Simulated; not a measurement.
# Rh(100) / 4 layers LiF / Rh(100): current against voltage

How does Rh(100) / 4 layers LiF / Rh(100) conduct as the bias rises, and where does the voltage fall?

Calculated with an electronic-structure code; plane-wave DFT, PBE+D3(BJ), PAW files; relaxation of a short slab with its lowest layers held; PAW set soft_1, in the first sound run; inputs show where later runs differ.

## 1. Starting point

The cell holds 16 atoms: 8 Rh, 4 F and 4 Li. Its edges and angles: a = 2.689 Å, b = 2.689 Å, c = 38.602 Å, α = 90.0°, β = 90.0°, γ = 90.0°. It derives from LiF and Rh. Vacuum lies along c.

Structure file:

```cif
data_structure
_symmetry_space_group_name_H-M 'P 1'
_symmetry_Int_Tables_number 1
_cell_length_a 2.6892
_cell_length_b 2.6892
_cell_length_c 38.6022
_cell_angle_alpha 90.000
_cell_angle_beta 90.000
_cell_angle_gamma 90.000
_cell_volume 279.16
loop_
_atom_site_label
_atom_site_type_symbol
_atom_site_fract_x
_atom_site_fract_y
_atom_site_fract_z
_atom_site_occupancy
Rh1 Rh 0.50000 0.50000 0.15543 1
Rh2 Rh 0.00000 0.00000 0.20469 1
Rh3 Rh 0.50000 0.50000 0.25395 1
Rh4 Rh 0.00000 0.00000 0.30321 1
F5 F 0.00000 0.00000 0.37834 1
Li6 Li 0.50000 0.50000 0.37834 1
F7 F 0.50000 0.50000 0.43354 1
Li8 Li 0.00000 0.00000 0.43354 1
F9 F 0.00000 0.00000 0.48874 1
Li10 Li 0.50000 0.50000 0.48874 1
F11 F 0.50000 0.50000 0.54395 1
Li12 Li 0.00000 0.00000 0.54395 1
Rh13 Rh 0.50000 0.50000 0.61907 1
Rh14 Rh 0.00000 0.00000 0.66833 1
Rh15 Rh 0.50000 0.50000 0.71759 1
Rh16 Rh 0.00000 0.00000 0.76685 1
```

## 2. Relaxation of a short slab

The distances at the junction aren't known in advance. A short slab of four layers a side finds them cheaply; its lowest layers are held. D3(BJ) dispersion is added in case the barrier binds weakly; it also acts between the metal's atoms, where it tends to overbind.

input.yaml

```yaml
crystal:
  lattice:
    - [2.6891977995, 0.0, 0.0]
    - [0.0, 2.6891977995, 0.0]
    - [0.0, 0.0, 38.6022462807]
  atoms:
    - { symbol: Rh, position: [0.5, 0.5, 0.1554313694] }
    - { symbol: Rh, position: [0.0, 0.0, 0.2046914561] }
    - { symbol: Rh, position: [0.5, 0.5, 0.2539515428] }
    - { symbol: Rh, position: [0.0, 0.0, 0.3032116296] }
    - { symbol: F, position: [0.0, 0.0, 0.3783367914] }
    - { symbol: Li, position: [0.5, 0.5, 0.3783367914] }
    - { symbol: F, position: [0.5, 0.5, 0.4335403689] }
    - { symbol: Li, position: [0.0, 0.0, 0.4335403689] }
    - { symbol: F, position: [0.0, 0.0, 0.4887439464] }
    - { symbol: Li, position: [0.5, 0.5, 0.4887439464] }
    - { symbol: F, position: [0.5, 0.5, 0.5439475239] }
    - { symbol: Li, position: [0.0, 0.0, 0.5439475239] }
    - { symbol: Rh, position: [0.5, 0.5, 0.6190726857] }
    - { symbol: Rh, position: [0.0, 0.0, 0.6683327725] }
    - { symbol: Rh, position: [0.5, 0.5, 0.7175928592] }
    - { symbol: Rh, position: [0.0, 0.0, 0.766852946] }
kpoints:
  mp_grid: { grid: [9, 9, 1] }
hamiltonian:
  xc: pbe
  dispersion: d3bj
  pseudopotentials: { kind: paw, paw: { folder: soft_1 } }
scf:
  occupations: { method: fermi_dirac, width: 0.1 }
relax:
  f_tol: 0.03
  max_steps: 80
  constraints: [{ sites: [0, 1] }]
output:
  write_potential: true
  write_density: true
  volumetric_format: npy
```

Run with:

```sh
dft run input.yaml --threads 4 --pin off --max-ram 15360MiB --backend cpu --events-out ev --progress --plain --runs-dir out
```

Numbers of over 12 decimals in the logs are rounded to 6 here.

Log:

```text
Warning: crystal.symmetry: narrowed to the stabiliser of the relax constraints — unitary ops 16 → 8; lowered at sites 0, 1, 14, 15 (the operations that carried what is held of a site onto what its image site leaves free; the constrained walk keeps no symmetry that its constraints do not admit)
Engine: dft, aarch64-unknown-linux-gnu
Pseudopotentials: kind: paw
Pseudopotential: Rh, paw, valence charge 17, recommended cutoff 420 eV (normal), soft_1/Rh.paw
Pseudopotential: F, paw, valence charge 7, recommended cutoff 420 eV (normal), soft_1/F.paw
Pseudopotential: Li, paw, valence charge 3, recommended cutoff 420 eV (normal), soft_1/Li.paw
Functional definition: PBE
  parameter kappa = 0.804
  parameter beta = 0.066725
  exchange = pbe_x(kappa = kappa, mu = beta*pi^2/3)
  correlation = pbe_c(beta = beta)
Crystal: 16 atoms, lattice volume = 279.163 Å³
Basis set: ecut = 420 eV, 5525 PW (Γ), exchange–correlation on 36×36×540 points (8 copies of the dense FFT grid, shifted against one another)
Bands: 106, of which v1, the nominal top of the filled ones, is band 88 counted from 1 (87 counted from 0)
Symmetry: 8 space group operations
k-points: 15 of 81
Non-local potential: Rh, projectors of the file, l = 0: 3, l = 1: 2, l = 2: 2, l = 3: 1
Non-local potential: F, projectors of the file, l = 0: 2, l = 1: 2, l = 2: 1
Non-local potential: Li, projectors of the file, l = 0: 3, l = 1: 2, l = 2: 1
PAW form: soft (Blöchl's): semilocal exchange-correlation on the pseudo side does not see the compensation charge
PAW one-centre angular grid: Rh, 590 points (default); XC on 64 Gauss nodes
PAW one-centre angular grid: F, 110 points (default); XC on 64 Gauss nodes
PAW one-centre angular grid: Li, 110 points (default); XC on 96 Gauss nodes
Initial density: superposition of atomic densities (neutral atoms: chi_scale 0, normalization atom)
Initial wavefunctions: pseudopotential atomic-orbital guess
Functional: x = pbe(κ = 0.804, μ = 0.219515), c = pbe(β = 0.066725)
SCF iter   1: F=—  HF=-55296.116762 eV  |F-HF|=—  |Δ(HF+E_count)|=         —  Δρ=8.90e-2  dr2=5.13e1  ethr=3.10e-3  ⟨swp⟩=7.0  Hψ=6228  notcnv=0  defer=17
preconditioner: auto → LDOS  [metal: Δε(μ)=0.015 eV  Ē_g=7.799 eV  σ=0.100 eV  W_gap=0.04  n_scr=74 (ndim 8)  ℏωp=21.8 eV  f_vac=0.307  D(μ)=14.94/eV (n_scr^D=138)  β→1.0]
SCF iter   2: F=—  HF=-55297.558353 eV  |F-HF|=—  |Δ(HF+E_count)|=    1.44e0  Δρ=1.19e-1  dr2=2.84e1  ethr=3.10e-3  ⟨swp⟩=3.8  Hψ=4345  notcnv=0  defer=34
SCF iter   3: F=—  HF=-55289.202219 eV  |F-HF|=—  |Δ(HF+E_count)|=    8.36e0  Δρ=1.61e-2  dr2=1.15e0  ethr=3.10e-3  ⟨swp⟩=2.3  Hψ=3493  notcnv=0  defer=54
SCF iter   4: F=—  HF=-55289.037785 eV  |F-HF|=—  |Δ(HF+E_count)|=   1.64e-1  Δρ=7.82e-3  dr2=1.57e-1  ethr=6.53e-4  ⟨swp⟩=2.3  Hψ=2706  notcnv=0  defer=65
SCF iter   5: F=—  HF=-55289.009931 eV  |F-HF|=—  |Δ(HF+E_count)|=   2.79e-2  Δρ=1.94e-3  dr2=2.57e-2  ethr=8.90e-5  ⟨swp⟩=2.0  Hψ=2753  notcnv=0  defer=65
SCF iter   6: F=—  HF=-55289.010721 eV  |F-HF|=—  |Δ(HF+E_count)|=   7.91e-4  Δρ=1.14e-3  dr2=5.62e-3  ethr=1.46e-5  ⟨swp⟩=2.0  Hψ=2292  notcnv=0  defer=65
SCF iter   7: F=—  HF=-55289.010237 eV  |F-HF|=—  |Δ(HF+E_count)|=   4.84e-4  Δρ=4.86e-4  dr2=6.16e-4  ethr=3.20e-6  ⟨swp⟩=2.4  Hψ=2379  notcnv=0  defer=65
SCF iter   8: F=—  HF=-55289.010138 eV  |F-HF|=—  |Δ(HF+E_count)|=   9.94e-5  Δρ=1.12e-4  dr2=4.26e-5  ethr=3.50e-7  ⟨swp⟩=2.9  Hψ=2523  notcnv=0  defer=65
SCF iter   9: F=-55289.010140 eV  HF=-55289.010147 eV  |F-HF|=7.40e-6  |Δ(HF+E_count)|=   9.76e-6  Δρ=4.90e-5  dr2=1.13e-5  ethr=1.28e-8  ⟨swp⟩=11.9  Hψ=14987  notcnv=0
SCF 1 converged in 9 iterations: F = -55289.010140 eV  dr2 = 1.13e-5
  greatest PAW one-centre occupation: 1.000 electrons in one spin orbital (limit 2), on the Rh atom at site 13 (counted from 0), in its partial waves of l = 0
relax step   1: F+E_penalty+E_count = -55289.01013991 eV  Δ(F+E_penalty+E_count) = +0.000e0 eV  max|allowed force component| = 4.151e-1 eV/Å  Δτ_max = 0.0000 Å  (9 SCF iters, dr2 threshold 2.25e-5 eV, accepted)
Initial density: handed on by an earlier stage of this run
Initial wavefunctions: those handed on with the density
SCF iter   1: F=—  HF=-55289.147319 eV  |F-HF|=—  |Δ(HF+E_count)|=         —  Δρ=1.76e-2  dr2=9.99e0  ethr=3.10e-3  ⟨swp⟩=5.7  Hψ=4238  notcnv=0  defer=20
preconditioner: auto → LDOS  [metal: Δε(μ)=0.025 eV  Ē_g=8.630 eV  σ=0.100 eV  W_gap=0.06  n_scr=74 (ndim 8)  ℏωp=22.7 eV  f_vac=0.316  D(μ)=16.97/eV (n_scr^D=168)  β→1.0]
SCF iter   2: F=—  HF=-55289.080246 eV  |F-HF|=—  |Δ(HF+E_count)|=   6.71e-2  Δρ=5.55e-3  dr2=3.87e-1  ethr=3.10e-3  ⟨swp⟩=2.0  Hψ=1926  notcnv=0  defer=37
SCF iter   3: F=—  HF=-55289.066525 eV  |F-HF|=—  |Δ(HF+E_count)|=   1.37e-2  Δρ=5.17e-3  dr2=7.34e-2  ethr=2.20e-4  ⟨swp⟩=2.1  Hψ=2859  notcnv=0  defer=49
SCF iter   4: F=—  HF=-55289.052250 eV  |F-HF|=—  |Δ(HF+E_count)|=   1.43e-2  Δρ=1.00e-3  dr2=1.04e-2  ethr=4.17e-5  ⟨swp⟩=2.5  Hψ=3020  notcnv=0  defer=49
SCF iter   5: F=—  HF=-55289.051913 eV  |F-HF|=—  |Δ(HF+E_count)|=   3.38e-4  Δρ=5.20e-4  dr2=2.20e-3  ethr=5.90e-6  ⟨swp⟩=2.7  Hψ=2436  notcnv=0  defer=45
SCF iter   6: F=—  HF=-55289.051751 eV  |F-HF|=—  |Δ(HF+E_count)|=   1.62e-4  Δρ=2.73e-4  dr2=4.65e-4  ethr=1.25e-6  ⟨swp⟩=2.0  Hψ=2229  notcnv=0  defer=45
SCF iter   7: F=—  HF=-55289.051722 eV  |F-HF|=—  |Δ(HF+E_count)|=   2.86e-5  Δρ=7.31e-5  dr2=3.29e-5  ethr=2.64e-7  ⟨swp⟩=2.0  Hψ=1983  notcnv=0  defer=45
SCF iter   8: F=-55289.051720 eV  HF=-55289.051723 eV  |F-HF|=3.69e-6  |Δ(HF+E_count)|=   1.23e-6  Δρ=2.29e-5  dr2=5.07e-6  ethr=6.12e-9  ⟨swp⟩=12.1  Hψ=13726  notcnv=0
SCF 2 converged in 8 iterations: F = -55289.051720 eV  dr2 = 5.07e-6
  Residual-converged pass: ⟨swp⟩=1.0  Hψ=1650  notcnv=0  max |occ|·‖R‖ = 7.1e-9 eV (tolerance 1.0e-8 eV)  dr2=5.07e-6  dr2_onsite=9.56e-8  max |Δocc| = 4.3e-11
  greatest PAW one-centre occupation: 1.000 electrons in one spin orbital (limit 2), on the Rh atom at site 14 (counted from 0), in its partial waves of l = 0
relax step   2: F+E_penalty+E_count = -55289.05171952 eV  Δ(F+E_penalty+E_count) = -4.158e-2 eV  max|allowed force component| = 1.612e-1 eV/Å  Δτ_max = 0.1918 Å  (8 SCF iters, dr2 threshold 1.08e-5 eV, accepted)
SCF iter   1: F=—  HF=-55289.224175 eV  |F-HF|=—  |Δ(HF+E_count)|=         —  Δρ=2.04e-2  dr2=1.29e1  ethr=3.10e-3  ⟨swp⟩=5.1  Hψ=4200  notcnv=0  defer=24
preconditioner: auto → LDOS  [metal: Δε(μ)=0.018 eV  Ē_g=8.657 eV  σ=0.100 eV  W_gap=0.04  n_scr=74 (ndim 8)  ℏωp=22.7 eV  f_vac=0.318  D(μ)=16.82/eV (n_scr^D=156)  β→1.0]
SCF iter   2: F=—  HF=-55289.120402 eV  |F-HF|=—  |Δ(HF+E_count)|=   1.04e-1  Δρ=7.16e-3  dr2=5.55e-1  ethr=3.10e-3  ⟨swp⟩=2.0  Hψ=1943  notcnv=0  defer=43
SCF iter   3: F=—  HF=-55289.096556 eV  |F-HF|=—  |Δ(HF+E_count)|=   2.38e-2  Δρ=6.27e-3  dr2=1.20e-1  ethr=3.15e-4  ⟨swp⟩=2.1  Hψ=2808  notcnv=0  defer=52
SCF iter   4: F=—  HF=-55289.075434 eV  |F-HF|=—  |Δ(HF+E_count)|=   2.11e-2  Δρ=1.37e-3  dr2=1.44e-2  ethr=6.80e-5  ⟨swp⟩=2.5  Hψ=2915  notcnv=0  defer=52
SCF iter   5: F=—  HF=-55289.074521 eV  |F-HF|=—  |Δ(HF+E_count)|=   9.14e-4  Δρ=6.62e-4  dr2=3.95e-3  ethr=8.18e-6  ⟨swp⟩=2.9  Hψ=2365  notcnv=0  defer=52
SCF iter   6: F=—  HF=-55289.074254 eV  |F-HF|=—  |Δ(HF+E_count)|=   2.66e-4  Δρ=3.50e-4  dr2=7.22e-4  ethr=2.24e-6  ⟨swp⟩=2.0  Hψ=2194  notcnv=0  defer=52
SCF iter   7: F=—  HF=-55289.073644 eV  |F-HF|=—  |Δ(HF+E_count)|=   6.11e-4  Δρ=8.88e-5  dr2=5.77e-5  ethr=4.10e-7  ⟨swp⟩=2.0  Hψ=2119  notcnv=0  defer=49
SCF iter   8: F=—  HF=-55289.073649 eV  |F-HF|=—  |Δ(HF+E_count)|=   5.23e-6  Δρ=2.87e-5  dr2=5.40e-6  ethr=3.28e-8  ⟨swp⟩=2.0  Hψ=2047  notcnv=0  defer=49
SCF iter   9: F=-55289.073650 eV  HF=-55289.073650 eV  |F-HF|=2.22e-7  |Δ(HF+E_count)|=   1.31e-6  Δρ=8.86e-6  dr2=6.82e-7  ethr=9.23e-10  ⟨swp⟩=11.1  Hψ=12687  notcnv=0
SCF 3 converged in 9 iterations: F = -55289.073650 eV  dr2 = 6.82e-7
relax step   3: F+E_penalty+E_count = -55289.07364995 eV  Δ(F+E_penalty+E_count) = -2.193e-2 eV  max|allowed force component| = 1.011e-1 eV/Å  Δτ_max = 0.1947 Å  (9 SCF iters, dr2 threshold 1.62e-6 eV, accepted)
[...]
relax step   4: F+E_penalty+E_count = -55289.09104525 eV  Δ(F+E_penalty+E_count) = -1.740e-2 eV  max|allowed force component| = 8.805e-2 eV/Å  Δτ_max = 0.1943 Å  (9 SCF iters, dr2 threshold 1.54e-6 eV, accepted)
[...]
relax step   5: F+E_penalty+E_count = -55289.10333826 eV  Δ(F+E_penalty+E_count) = -1.229e-2 eV  max|allowed force component| = 6.243e-2 eV/Å  Δτ_max = 0.1943 Å  (9 SCF iters, dr2 threshold 3.05e-6 eV, accepted)
[...]
relax step   6: F+E_penalty+E_count = -55289.10709093 eV  Δ(F+E_penalty+E_count) = -3.753e-3 eV  max|allowed force component| = 4.170e-2 eV/Å  Δτ_max = 0.1366 Å  (9 SCF iters, dr2 threshold 1.96e-6 eV, accepted)
SCF iter   1: F=—  HF=-55289.110190 eV  |F-HF|=—  |Δ(HF+E_count)|=         —  Δρ=1.44e-3  dr2=6.66e-2  ethr=1.31e-3  ⟨swp⟩=2.2  Hψ=2078  notcnv=0  defer=67
preconditioner: auto → LDOS  [metal: Δε(μ)=0.028 eV  Ē_g=8.820 eV  σ=0.100 eV  W_gap=0.07  n_scr=74 (ndim 8)  ℏωp=22.7 eV  f_vac=0.331  D(μ)=16.94/eV (n_scr^D=168)  β→1.0]
SCF iter   2: F=—  HF=-55289.108612 eV  |F-HF|=—  |Δ(HF+E_count)|=   1.58e-3  Δρ=9.18e-4  dr2=2.44e-3  ethr=3.78e-5  ⟨swp⟩=2.0  Hψ=2253  notcnv=0  defer=64
SCF iter   3: F=—  HF=-55289.108124 eV  |F-HF|=—  |Δ(HF+E_count)|=   4.88e-4  Δρ=3.11e-4  dr2=3.90e-4  ethr=1.38e-6  ⟨swp⟩=3.0  Hψ=2671  notcnv=0  defer=64
SCF iter   4: F=—  HF=-55289.108048 eV  |F-HF|=—  |Δ(HF+E_count)|=   7.59e-5  Δρ=1.33e-4  dr2=6.81e-5  ethr=2.22e-7  ⟨swp⟩=2.9  Hψ=2710  notcnv=0  defer=64
SCF iter   5: F=—  HF=-55289.107757 eV  |F-HF|=—  |Δ(HF+E_count)|=   2.91e-4  Δρ=4.34e-5  dr2=1.30e-5  ethr=3.87e-8  ⟨swp⟩=2.5  Hψ=2394  notcnv=0  defer=64
SCF iter   6: F=—  HF=-55289.107758 eV  |F-HF|=—  |Δ(HF+E_count)|=   1.39e-6  Δρ=1.64e-5  dr2=2.70e-6  ethr=7.37e-9  ⟨swp⟩=2.0  Hψ=1933  notcnv=0  defer=64
SCF iter   7: F=—  HF=-55289.107758 eV  |F-HF|=—  |Δ(HF+E_count)|=   3.56e-7  Δρ=5.83e-6  dr2=2.38e-7  ethr=1.54e-9  ⟨swp⟩=1.9  Hψ=1889  notcnv=0  defer=64
SCF iter   8: F=-55289.107759 eV  HF=-55289.107759 eV  |F-HF|=5.69e-9  |Δ(HF+E_count)|=   2.23e-8  Δρ=2.42e-6  dr2=4.14e-8  ethr=5.68e-11  ⟨swp⟩=9.8  Hψ=11023  notcnv=0
SCF 7 converged in 8 iterations: F = -55289.107759 eV  dr2 = 4.14e-8
relax step   7: F+E_penalty+E_count = -55289.10775851 eV  Δ(F+E_penalty+E_count) = -6.676e-4 eV  max|allowed force component| = 2.026e-2 eV/Å  Δτ_max = 0.0353 Å  (8 SCF iters, accepted)
NSCF: frozen V_eff on 15 k-points
the band table was solved once a step of the walk had ended and its energy, with any forces and stress, was formed, with the checks that follow a solve (8001 applications of the Hamiltonian). They found nothing against the state; the energy, forces and stress were not computed again (output.eigenvalues in the input reference)
WARN: The output density's exchange-correlation potential varies sharply where the density is thin. Do not read a vacuum level from v_tot or v_xc, or from such a field of the output density. On a cell that repeats whose density bears no net charge and no dipole along the vacuum's axis use v_es (v_loc + v_h of the components); under efield.dipole_correction with no amplitude use v_es + v_field, which holds any externa [...]
SCF converged after 8 iterations
Free energy (F): -55289.107759 eV
Harris-Foulkes:  -55289.107759 eV  (|F-HF|=5.69e-9)
Internal energy: -55288.576914 eV  (E = F + TS)
E sigma→0 (E₀):  -55288.842336 eV
Entropy (-TS):   -0.530845 eV (-33.178 meV/atom)
Fermi energy:    8.128170 eV
--- Per-component energies (eV) ---
  E_band       = -2931.759429
  E_kinetic    = 5161.705626
  E_local      = -256941.241329  (includes V_loc(G=0)·N_el)
  E_nonlocal   = 2665.290884
  E_hartree    = 125663.534374
  E_xc         = -1958.021317
  E_vxc        = -2466.472409  (∫ρ·V_xc dr)
  E_paw        = -29746.859431  (= ΣΔE_a)
  E_vpaw       = -2678.124738  (= ΣTr[D̂ρ^β])
  E_aug_tail   = 0.004376  (compensation charges beyond the density's cutoff)
  E_ewald      = 99872.613649
  E_disp       = -5.603746  (pairwise vdW)
  E_smearing   = -0.530845  (= −TS)
  E_closure    = 0.000000  (closes the sum)
  Σ components = -55289.107759   (vs F -55289.107759, Δ=0.00e0)
--- Forces (eV/Å), atoms counted from 1 ---
  atom   1  Rh     0.00000000     0.00000000     0.40517494
  atom   2  Rh     0.00000000     0.00000000    -0.39741762
  atom   3  Rh     0.00000000     0.00000000    -0.00259963
  atom   4  Rh     0.00000000     0.00000000    -0.01469626
  atom   5  F     -0.00000000     0.00000000     0.00794905
  atom   6  Li    -0.00000000     0.00000000     0.00610524
  atom   7  F     -0.00000000     0.00000000    -0.02026337
  atom   8  Li     0.00000000     0.00000000     0.00670108
  atom   9  F     -0.00000000     0.00000000    -0.01354522
  atom  10  Li    -0.00000000     0.00000000     0.01626469
  atom  11  F      0.00000000     0.00000000     0.01328879
  atom  12  Li     0.00000000     0.00000000    -0.00272564
  atom  13  Rh    -0.00000000     0.00000000    -0.00187205
  atom  14  Rh     0.00000000     0.00000000    -0.00121486
  atom  15  Rh    -0.00000000     0.00000000    -0.00106688
  atom  16  Rh    -0.00000000     0.00000000    -0.00001023
  max |Σ_I F_I| component: 7.20e-5 eV/Å
--- Band table (eV; the first three rows and the last of 15) ---
  k-point 0: bands = [... 84 lower, 7.8244, 7.9071, 7.9408, 7.9408, 7.9497, 7.9497, 8.5548, 8.5686, ... 14 higher]
  k-point 1: bands = [... 84 lower, 7.3873, 7.3886, 7.5988, 7.6037, 8.2445, 8.2630, 8.2936, 8.2976, ... 14 higher]
  k-point 2: bands = [... 84 lower, 7.3356, 7.3426, 7.5135, 7.5178, 7.9274, 7.9385, 8.0862, 8.0940, ... 14 higher]
  k-point 14: bands = [... 84 lower, 8.7022, 8.7124, 8.8862, 8.9152, 9.2738, 9.2973, 9.3960, 9.4279, ... 14 higher]
--- Relaxed structure (7 steps of the walk, 7 accepted, 0 SCFs on fresh bases) ---
  F+E_penalty+E_count = -55289.10775851 eV   max|allowed force component| = 2.026e-2 eV/Å
  atoms:
    - { symbol: Rh, position: [0.5, 0.5, 0.155431] }
    - { symbol: Rh, position: [0.0, 0.0, 0.204691] }
    - { symbol: Rh, position: [0.5, 0.5, 0.253929] }
    - { symbol: Rh, position: [0, 0.0, 0.301895] }
    - { symbol: F, position: [0, 0.0, 0.369743] }
    - { symbol: Li, position: [0.5, 0.5, 0.368746] }
    - { symbol: F, position: [0.5, 0.5, 0.423580] }
    - { symbol: Li, position: [0, 0.0, 0.423555] }
    - { symbol: F, position: [0, 0.0, 0.477426] }
    - { symbol: Li, position: [0.5, 0.5, 0.477030] }
    - { symbol: F, position: [0.5, 0.5, 0.531102] }
    - { symbol: Li, position: [0, 0.0, 0.531724] }
    - { symbol: Rh, position: [0.5, 0.5, 0.599026] }
    - { symbol: Rh, position: [0, 0.0, 0.646920] }
    - { symbol: Rh, position: [0.5, 0.5, 0.696468] }
    - { symbol: Rh, position: [0, 0.0, 0.744222] }
```

The job ended after 1.8 min (4 threads of Arm Neoverse V1, shared host; peak memory 1 GiB).

This run has no spin polarisation, although Rh can carry a moment.

Relaxation path:

| step | energy less that of the first step (eV) | largest force component (eV/Å) |
| --- | --- | --- |
| 1 | 0.0000 | 0.4151 |
| 2 | -0.0416 | 0.1612 |
| 3 | -0.0635 | 0.1011 |
| 4 | -0.0809 | 0.0880 |
| 5 | -0.0932 | 0.0624 |
| 6 | -0.0970 | 0.0417 |
| 7 | -0.0976 | 0.0203 |

The atoms that moved most (Å):

| atom | dx | dy | dz | length |
| --- | --- | --- | --- | --- |
| Rh16 | 0.000 | 0.000 | -0.874 | 0.874 |
| Rh14 | 0.000 | 0.000 | -0.827 | 0.827 |
| Rh15 | 0.000 | 0.000 | -0.815 | 0.815 |
| Rh13 | 0.000 | 0.000 | -0.774 | 0.774 |
| F11 | 0.000 | 0.000 | -0.496 | 0.496 |
| Li12 | 0.000 | 0.000 | -0.472 | 0.472 |
| Li10 | 0.000 | 0.000 | -0.452 | 0.452 |
| F9 | 0.000 | 0.000 | -0.437 | 0.437 |

This step gave:

```yaml
free_energy: -55289.1078 eV
energy_at_zero_smearing: -55288.8423 eV
fermi_energy: 8.128 eV
```

The largest force component on a free atom ends at 0.020 eV/Å, under the tolerance of 0.03, after 7 steps.

(Part 1 of 2 ends here.)

[Logs are printed without paths, hosts, clocks, repeated set-up lines and the standing remarks that a program may print on its own settings, such as how far it seeks lower states.]

[Hosts, paths, dates, database ids (printed as entryN), source tags and the programs' standing remarks are cut or masked in the printed files.]
